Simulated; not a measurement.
# Simulated STM of Ir(110)-(2x1)-Ag surface alloy

Wanted: filled- and empty-state images of Ir(110)-(2x1)-Ag surface alloy.

Program: an electronic-structure code. Level of theory: plane-wave DFT, PBE-D3(BJ), built-in PAW, in the first sound run; inputs show where later runs differ. Results are calculated unless marked as measured.

Most raw output is cut from this account.

## 1. Set-up

The cell holds 10 atoms: 9 Ir and 1 Ag. Its edges and angles: a = 3.840 Å, b = 5.431 Å, c = 22.795 Å, α = 90.0°, β = 90.0°, γ = 90.0°. Vacuum lies along c.

## 2. Relaxation

The structure is relaxed first, because levels and dipoles at a surface follow the positions of the outer atoms.

File input.yaml:

```yaml
crystal:
  lattice:
    - [3.84, 0.0, 0.0]
    - [0.0, 5.4305800795, 0.0]
    - [0.0, 0.0, 22.7945800795]
  atoms:
    - { symbol: Ir, position: [0.0, 0.0, 0.3728956607] }
    - { symbol: Ir, position: [0.0, 0.5, 0.3728956607] }
    - { symbol: Ir, position: [0.5, 0.25, 0.4324556533] }
    - { symbol: Ir, position: [0.5, 0.75, 0.4324556533] }
    - { symbol: Ir, position: [0.0, 0.0, 0.4920156459] }
    - { symbol: Ir, position: [0.0, 0.5, 0.4920156459] }
    - { symbol: Ir, position: [0.5, 0.25, 0.5515756384] }
    - { symbol: Ir, position: [0.5, 0.75, 0.5515756384] }
    - { symbol: Ir, position: [0.0, 0.0, 0.611135631] }
    - { symbol: Ag, position: [0.0, 0.5, 0.6271043393] }
kpoints:
  mp_grid: { grid: [7, 5, 1] }
hamiltonian:
  xc: pbe
  dispersion: d3bj
scf:
  occupations: { method: fermi_dirac, width: 0.1 }
  convergence: { dr2_threshold: 1.0e-08 }
efield:
  axis: 3
  dipole_correction: true
  ramp_position: 0.97
  ramp_width: 0.06
relax:
  f_tol: 0.015
  max_steps: 90
  constraints: [{ sites: [0, 1, 2, 3] }]
output:
  write_potential: true
  write_density: true
  volumetric_format: npy
```

Started as:

```sh
> dft run input.yaml --threads 4 --pin off --max-ram 6144MiB --backend cpu --events-out ev --progress --plain --runs-dir out
```

The job ended after 98 s (4 threads of Arm Neoverse V1, shared host; peak memory 1.4 GiB; 6.2 min of CPU time).

The steps of the relaxation:

```tsv
step	energy less that of the first step (eV)	largest force component (eV/Å)
1	0.0000	1.6553
2	-0.0915	1.3824
3	-0.1587	0.2483
4	-0.1629	0.0641
5	-0.1634	0.0069
```

Forces are held to the 4 operations that the run works with; a distortion that breaks them can't arise in this run.

The atoms that moved most (Å):

```tsv
atom	dx	dy	dz	length
Ir9	0.000	0.000	-0.148	0.148
Ag10	0.000	0.000	-0.145	0.145
Ir6	0.000	0.000	-0.070	0.070
Ir5	0.000	0.000	-0.038	0.038
Ir8	0.000	0.006	-0.002	0.006
Ir7	0.000	-0.006	-0.002	0.006
```

Numbers from this step:

- energy at zero smearing: -115005.4329 eV
- work function, upper face: 4.667 eV
- work function, lower face: 4.923 eV
- dipole along the normal: 0.02952 e·Å
- step between the vacuum levels: -0.2561 eV

The relaxation took 5 steps and lowered the energy by 0.16 eV; the largest force on the free atoms ends at 0.0069 eV/Å.

The work function of the upper face is 4.67 eV.

## 3. Band densities for the images

This step: plane-wave DFT, PBE-D3(BJ), built-in PAW; Tersoff-Hamann images.

In the Tersoff-Hamann model the current follows the density of the states between the Fermi level and the bias, at the tip's place. That density is a faint tail, so the mesh is dense, empty bands are added and converged tightly, and narrow windows give the spectrum.

File input.yaml:

```yaml
crystal:
  lattice:
    - [3.84, 0.0, 0.0]
    - [0.0, 5.4305800795, 0.0]
    - [0.0, 0.0, 22.7945800795]
  atoms:
    - { symbol: Ir, position: [0.0, 0.0, 0.3728956607] }
    - { symbol: Ir, position: [0.0, 0.5, 0.3728956607] }
    - { symbol: Ir, position: [0.5, 0.25, 0.4324556533] }
    - { symbol: Ir, position: [0.5, 0.75, 0.4324556533] }
    - { symbol: Ir, position: [0.0, 0.0, 0.4903684069] }
    - { symbol: Ir, position: [0.0, 0.5, 0.4889244723] }
    - { symbol: Ir, position: [0.5, 0.2489236123, 0.5515021102] }
    - { symbol: Ir, position: [0.5, 0.7510763877, 0.5515021102] }
    - { symbol: Ir, position: [0.0, 0.0, 0.6046621485] }
    - { symbol: Ag, position: [0.0, 0.5, 0.6207605822] }
kpoints:
  mp_grid: { grid: [16, 12, 1] }
hamiltonian:
  xc: pbe
  dispersion: d3bj
scf:
  occupations: { method: fermi_dirac, width: 0.05 }
  convergence: { dr2_threshold: 1.0e-09 }
  n_extra_bands: 22
efield:
  axis: 3
  dipole_correction: true
  ramp_position: 0.97
  ramp_width: 0.06
output:
  band_densities:
    - { e_range: [-0.05, 0] }
    - { e_range: [-0.4, 0] }
    - { e_range: [-1.2, 0] }
    - { e_range: [0, 0.05] }
    - { e_range: [0, 0.4] }
    - { e_range: [0, 1.2] }
    - { e_range: [-2.0, -1.8] }
    - { e_range: [-1.8, -1.6] }
    - { e_range: [-1.6, -1.4] }
    - { e_range: [-1.4, -1.2] }
    - { e_range: [-1.2, -1.0] }
    - { e_range: [-1.0, -0.8] }
    - { e_range: [-0.8, -0.6] }
    - { e_range: [-0.6, -0.4] }
    - { e_range: [-0.4, -0.2] }
    - { e_range: [-0.2, 0.0] }
    - { e_range: [0.0, 0.2] }
    - { e_range: [0.2, 0.4] }
    - { e_range: [0.4, 0.6] }
    - { e_range: [0.6, 0.8] }
    - { e_range: [0.8, 1.0] }
    - { e_range: [1.0, 1.2] }
    - { e_range: [1.2, 1.4] }
    - { e_range: [1.4, 1.6] }
    - { e_range: [1.6, 1.8] }
    - { e_range: [1.8, 2.0] }
  band_residual_tolerance: 0.0001
  dos: { projected: true, e_range: [-5, 4] }
  write_potential: true
  write_density: true
  volumetric_format: npy
```

It took 2.8 min on 4 threads; peak memory 3.5 GiB; 11 min of CPU time.

Numbers from this step:

| Property | Result |
| --- | --- |
| energy at zero smearing | -115005.4321 eV |
| work function, upper face | 4.665 eV |
| work function, lower face | 4.898 eV |
| dipole along the normal | 0.02693 e·Å |
| decay constant at -0.05 V | 1.207 Å⁻¹ |
| decay constant at -0.4 V | 1.181 Å⁻¹ |
| decay constant at -1.2 V | 1.224 Å⁻¹ |
| decay constant at +0.05 V | 1.132 Å⁻¹ |
| decay constant at +0.4 V | 1.088 Å⁻¹ |
| decay constant at +1.2 V | 1.103 Å⁻¹ |
| step between the vacuum levels | -0.2337 eV |

Tip height over the top atom over a1 and a2. Constant current at the density 1.756e-06 e/Å^3, sample bias +0.4 V.

Ten even steps from '_' (4.95 Å) to '@' (5.05 Å):
```
@@@@@@@@%%%%##****++======----======++****##%%%%@@@@@@
@@@@@@@@%%####**++++====--------====++++**####%%@@@@@@
@@@@%%%%%%##****++====------------====++****##%%%%%%@@
%%%%%%%%##****++====----::::::::----====++****##%%%%%%
%%%%######**++++==--::::........::::--==++++**######%%
########**++++==--::::............::::--==++++**######
######****++====--::....________....::--====++****####
##******++++==--::::..____________..::::--==++++******
********++++==--::....____________....::--==++++******
********++====--::....____________....::--====++******
********++++==--::....____________....::--==++++******
##******++++==--::::..____________..::::--==++++******
######****++====--::....________....::--====++****####
########**++++==--::::............::::--==++++**######
%%%%######**++++==--::::........::::--==++++**######%%
%%%%%%%%##****++====----::::::::----====++****##%%%%%%
@@@@%%%%%%##****++====------------====++****##%%%%%%@@
@@@@@@@@%%####**++++====--------====++++**####%%@@@@@@
@@@@@@@@%%%%##****++======----======++****##%%%%@@@@@@
@@@@@@@@%%%%####**++++============++++**####%%%%@@@@@@
```
Columns: a1 from 0 to 0.963; rows upwards: a2 from 0 to 0.95.

Tip height over the top atom over a1 and a2. Constant current at the density 4.436e-08 e/Å^3, sample bias -0.05 V.

Ten even steps from '0' (4.92 Å) to '9' (5.12 Å):
```
444333322111111111122333344
444433322111100111122333444
555444332111000011123344455
665554432210000001223445556
766655433210000001233455666
877766543210000001234566777
888876543210000001234567888
999877654211000011245677899
999987654321000012345678999
999987654321000012345678999
999987654321000012345678999
999877654211000011245677899
888876543210000001234567888
877766543210000001234566777
766655433210000001233455666
665554432210000001223445556
555444332111000011123344455
444433322111100111122333444
444333322111111111122333344
443333222111111111122233334
```
Columns: a1 from 0 to 0.963; rows upwards: a2 from 0 to 0.95.

Tip height over the top atom over a1 and a2. Constant current at the density 7.213e-05 e/Å^3, sample bias -0.4 V.

Values in Å, 12 rows by 16 columns, each cell a mean:
```
3.03 3.02 3.01 2.98 2.95 2.92 2.89 2.87 2.87 2.88 2.91 2.94 2.97 3.00 3.02 3.03
3.04 3.03 3.02 2.99 2.95 2.91 2.88 2.85 2.85 2.86 2.89 2.93 2.96 3.00 3.02 3.04
3.07 3.06 3.04 3.00 2.96 2.91 2.87 2.84 2.83 2.85 2.88 2.93 2.98 3.02 3.05 3.06
3.12 3.11 3.09 3.04 2.99 2.94 2.88 2.84 2.83 2.85 2.90 2.96 3.01 3.06 3.10 3.12
3.17 3.16 3.13 3.09 3.03 2.97 2.91 2.86 2.85 2.88 2.93 2.99 3.05 3.11 3.14 3.16
3.19 3.18 3.15 3.11 3.05 2.99 2.92 2.88 2.87 2.89 2.95 3.01 3.08 3.13 3.17 3.19
3.18 3.17 3.14 3.10 3.04 2.98 2.92 2.87 2.86 2.89 2.94 3.00 3.07 3.12 3.15 3.18
3.14 3.13 3.10 3.06 3.01 2.95 2.89 2.85 2.84 2.86 2.91 2.97 3.03 3.08 3.12 3.14
3.09 3.08 3.06 3.02 2.97 2.92 2.87 2.83 2.83 2.85 2.89 2.94 2.99 3.04 3.07 3.09
3.05 3.04 3.02 2.99 2.95 2.91 2.87 2.84 2.84 2.85 2.89 2.93 2.97 3.00 3.03 3.04
3.03 3.03 3.01 2.98 2.95 2.92 2.89 2.87 2.86 2.87 2.90 2.93 2.97 3.00 3.02 3.03
3.03 3.02 3.01 2.99 2.96 2.93 2.90 2.88 2.88 2.89 2.91 2.94 2.97 3.00 3.02 3.03
```
Columns: a1 from 0 to 0.963; rows upwards: a2 from 0 to 0.95.

Tip height over the top atom over a1 and a2. Constant current at the density 1.527e-06 e/Å^3, sample bias -1.2 V.

Ten even steps from '_' (4.94 Å) to '@' (5.08 Å):
```
++++++====----::::..________________..::::----====++++
++++++++====--::::....____________....::::--====++++++
****++++++==----::....____________....::----==++++++**
********++++==--::::....________....::::--==++++******
######****++++==--::......____......::--==++++****####
%%%%######**++==----::............::----==++**######%%
%%%%%%%%####**++==--::::........::::--==++**####%%%%%%
@@@@@@%%%%##**++====--::::....::::--====++**##%%%%@@@@
@@@@@@@@%%####**++==--::::::::::::--==++**####%%@@@@@@
@@@@@@@@%%####**++==--::::::::::::--==++**####%%@@@@@@
@@@@@@@@%%####**++==--::::::::::::--==++**####%%@@@@@@
@@@@@@%%%%##**++====--::::....::::--====++**##%%%%@@@@
%%%%%%%%####**++==--::::........::::--==++**####%%%%%%
%%%%######**++==----::............::----==++**######%%
######****++++==--::......____......::--==++++****####
********++++==--::::....________....::::--==++++******
****++++++==----::....____________....::----==++++++**
++++++++====--::::....____________....::::--====++++++
++++++====----::::..________________..::::----====++++
++++======----::::..________________..::::----======++
```
Columns: a1 from 0 to 0.963; rows upwards: a2 from 0 to 0.95.

Density over a1 and a2. Constant height 5 Å over the top atom, sample bias +0.4 V.

Values in units of 1e-6 e/Å³, 12 rows by 16 columns, each cell a mean:
```
1.9 1.9 1.9 1.9 1.8 1.8 1.7 1.7 1.7 1.7 1.7 1.8 1.8 1.9 1.9 1.9
1.9 1.9 1.9 1.8 1.8 1.7 1.7 1.7 1.7 1.7 1.7 1.8 1.8 1.9 1.9 1.9
1.9 1.9 1.8 1.8 1.7 1.7 1.7 1.6 1.6 1.6 1.7 1.7 1.8 1.8 1.9 1.9
1.9 1.8 1.8 1.8 1.7 1.7 1.6 1.6 1.6 1.6 1.6 1.7 1.7 1.8 1.8 1.8
1.8 1.8 1.8 1.7 1.7 1.6 1.6 1.6 1.6 1.6 1.6 1.7 1.7 1.8 1.8 1.8
1.8 1.8 1.8 1.7 1.7 1.6 1.6 1.6 1.6 1.6 1.6 1.7 1.7 1.8 1.8 1.8
1.8 1.8 1.8 1.7 1.7 1.6 1.6 1.6 1.6 1.6 1.6 1.7 1.7 1.8 1.8 1.8
1.8 1.8 1.8 1.8 1.7 1.7 1.6 1.6 1.6 1.6 1.6 1.7 1.7 1.8 1.8 1.8
1.9 1.9 1.8 1.8 1.7 1.7 1.6 1.6 1.6 1.6 1.7 1.7 1.8 1.8 1.8 1.9
1.9 1.9 1.9 1.8 1.8 1.7 1.7 1.7 1.7 1.7 1.7 1.7 1.8 1.8 1.9 1.9
1.9 1.9 1.9 1.9 1.8 1.8 1.7 1.7 1.7 1.7 1.7 1.8 1.8 1.9 1.9 1.9
2.0 1.9 1.9 1.9 1.8 1.8 1.7 1.7 1.7 1.7 1.8 1.8 1.8 1.9 1.9 2.0
```
Columns: a1 from 0 to 0.963; rows upwards: a2 from 0 to 0.95.

The local density of states 4 A over the top atom by energy, zero at the Fermi level; values in e/(Å³ eV):

```tsv
energy (eV)	mean over the cell	over Ag (atom 10)	over Ir (atom 9)
-1.90	3.1e-6	4.6e-6	2.1e-6
-1.70	6.4e-6	8.4e-6	5.7e-6
-1.50	4.3e-6	6.1e-6	3.2e-6
-1.30	9.7e-6	1.4e-5	7.6e-6
-1.10	1.3e-5	1.7e-5	1.4e-5
-0.90	1.3e-5	1.6e-5	1.7e-5
-0.70	8.2e-6	1.3e-5	7.9e-6
-0.50	2.0e-5	2.9e-5	2.3e-5
-0.30	1.9e-5	2.5e-5	2.0e-5
-0.10	1.6e-5	2.3e-5	1.4e-5
-0.03	1.0e-5	1.6e-5	9.9e-6
0.03	2.1e-5	2.5e-5	2.2e-5
0.10	3.0e-5	3.4e-5	3.4e-5
0.30	5.0e-5	5.2e-5	6.4e-5
0.50	4.6e-5	4.2e-5	7.7e-5
0.70	3.8e-5	2.8e-5	6.4e-5
0.90	2.2e-5	2.3e-5	3.0e-5
1.10	1.3e-5	1.7e-5	1.3e-5
1.30	2.2e-5	2.7e-5	2.3e-5
1.50	1.2e-5	1.8e-5	1.3e-5
1.70	2.5e-5	4.0e-5	2.0e-5
1.90	1.6e-5	2.0e-5	2.3e-5
```

States from -0.05 to 0 eV. Table of planar mean of the window's density by height over the top atom:

```tsv
height over the top atom (Å)	planar mean of the window's density (e/Å³)
1.50	1.7e-4
1.75	9.9e-5
2.00	5.6e-5
2.25	3.2e-5
2.50	1.8e-5
2.75	9.9e-6
3.00	5.5e-6
3.25	3.1e-6
3.50	1.7e-6
3.75	9.2e-7
4.00	5.1e-7
4.25	2.8e-7
4.50	1.5e-7
4.75	8.2e-8
5.00	4.4e-8
5.25	2.4e-8
5.50	1.3e-8
5.75	7.1e-9
6.00	3.9e-9
6.25	2.1e-9
6.50	1.2e-9
6.75	6.5e-10
7.00	3.6e-10
```

Projected DOS per atom over height of the atomic layer and energy from the Fermi level. Layers: Ir2 Ir2 Ir2 Ir2 AgIr from below.

Ten even steps from '_' (0.15 states/eV) to '@' (3.33 states/eV), each cell a mean:
```
__________
__________
__________
__________
__________
__________
__......__
------::__
==--==--::
++----==::
++--::==--
==::..----
++::::====
--::::::::
**..--::--
--....::::
==----==--
++==--====
==------##
::----::%%
--==::==@@
::--::--++
```
Columns: height of the atomic layer (Å) from 8.5 to 14.0; rows upwards: energy from the Fermi level (eV) from -4.97 to 3.92.

Band density in the cb plane at fractional x = 0.000, with atoms of Ir and Ag within 0.2 Å of it.

Ten steps, logarithmic in the rise over the least value, from '0' (0.000 Å⁻³) to '9' (0.059 Å⁻³), each cell a mean:
```
00123466652146776413676653100000000000000000
00112346531035666312466642100000000000000000
00112223310012333101234321100000000000000000
00123222210011221100011111100000000000000000
01234445431023553321002211100000000000000000
01346767674157667642025642210000000000000000
01357998996279889852146654210000000000000000
01357887886278778752136643210000000000000000
01245657643145665431014532110000000000000000
01233333321012442110001111100000000000000000
00122222210011222100122221100000000000000000
00112234420024554311355432100000000000000000
00123456541146777412576653100000000000000000
00123567763136666413677653100000000000000000
```
Columns run along c (16.0 Å, from fractional 0.26 to 0.96 of the cell), rows up along b (5.4 Å). Atoms in or near the plane, at fractional coordinates: Ir at (0.37, 0.00), Ir at (0.37, 0.50), Ir at (0.49, 0.00), Ir at (0.49, 0.50), Ir at (0.60, 0.00), Ag at (0.62, 0.50).

Band density in the cb plane at fractional x = 0.000, with atoms of Ir and Ag within 0.2 Å of it.

Values in Å⁻³, 8 rows by 16 columns, each cell a mean:
```
0.00 0.01 0.09 0.05 0.03 0.09 0.02 0.10 0.13 0.02 0.00 0.00 0.00 0.00 0.00 0.00
0.00 0.01 0.02 0.01 0.01 0.02 0.01 0.02 0.04 0.01 0.00 0.00 0.00 0.00 0.00 0.00
0.00 0.02 0.05 0.03 0.01 0.04 0.01 0.00 0.02 0.01 0.00 0.00 0.00 0.00 0.00 0.00
0.00 0.04 0.16 0.12 0.06 0.11 0.06 0.01 0.08 0.02 0.00 0.00 0.00 0.00 0.00 0.00
0.00 0.03 0.13 0.09 0.04 0.09 0.04 0.01 0.06 0.01 0.00 0.00 0.00 0.00 0.00 0.00
0.00 0.01 0.02 0.01 0.01 0.02 0.01 0.00 0.01 0.00 0.00 0.00 0.00 0.00 0.00 0.00
0.00 0.01 0.03 0.02 0.01 0.04 0.01 0.05 0.07 0.01 0.00 0.00 0.00 0.00 0.00 0.00
0.00 0.01 0.10 0.06 0.03 0.10 0.02 0.11 0.13 0.02 0.00 0.00 0.00 0.00 0.00 0.00
```
Columns run along c (16.0 Å, from fractional 0.26 to 0.96 of the cell), rows up along b (5.4 Å). Atoms in or near the plane, at fractional coordinates: Ir at (0.37, 0.00), Ir at (0.37, 0.50), Ir at (0.49, 0.00), Ir at (0.49, 0.50), Ir at (0.60, 0.00), Ag at (0.62, 0.50).

Band density in the cb plane at fractional x = 0.000, with atoms of Ir and Ag within 0.2 Å of it.

Ten steps, logarithmic in the rise over the least value, from '0' (0.00 Å⁻³) to '9' (0.80 Å⁻³), each cell a mean:
```
00135798986347887436999985310000000000000000
00134677764246777425799875310000000000000000
00123455442123444212466654210000000000000000
00123444431112333211233333210000000000000000
00124566653135665421124432210000000000000000
00135788874257877531137754321000000000000000
00135788985268877641268865321000000000000000
00135788985258877641257864321000000000000000
00124677764146776531125643210000000000000000
00123454442123444321123332210000000000000000
00123444431112333211344543210000000000000000
00124566653135555313677764310000000000000000
00135788885247878535899985310000000000000000
00135899986346776436899875320000000000000000
```
Columns run along c (16.0 Å, from fractional 0.26 to 0.96 of the cell), rows up along b (5.4 Å). Atoms in or near the plane, at fractional coordinates: Ir at (0.37, 0.00), Ir at (0.37, 0.50), Ir at (0.49, 0.00), Ir at (0.49, 0.50), Ir at (0.60, 0.00), Ag at (0.62, 0.50).

By hand: a state at energy E under a flat barrier decays with κ = 0.512 √(barrier in eV) Å⁻¹. For the window at +0.05 V the mean barrier is 4.66 − (+0.03) = 4.64 eV, so κ = 1.10 Å⁻¹ for states at the zone centre; the fit gives 1.13 Å⁻¹. It is larger, as for states with momentum along the surface, which decay faster.

Over the biases and setpoints the corrugation runs from 0.061 to 0.60 Å.

(Continued in part 2 of 2.)

[Logs are printed without paths, hosts, clocks, repeated set-up lines and the standing remarks that a program may print on its own settings, such as how far it seeks lower states.]

[Hosts, paths, dates, database ids (printed as entryN), source tags and the programs' standing remarks are cut or masked in the printed files.]
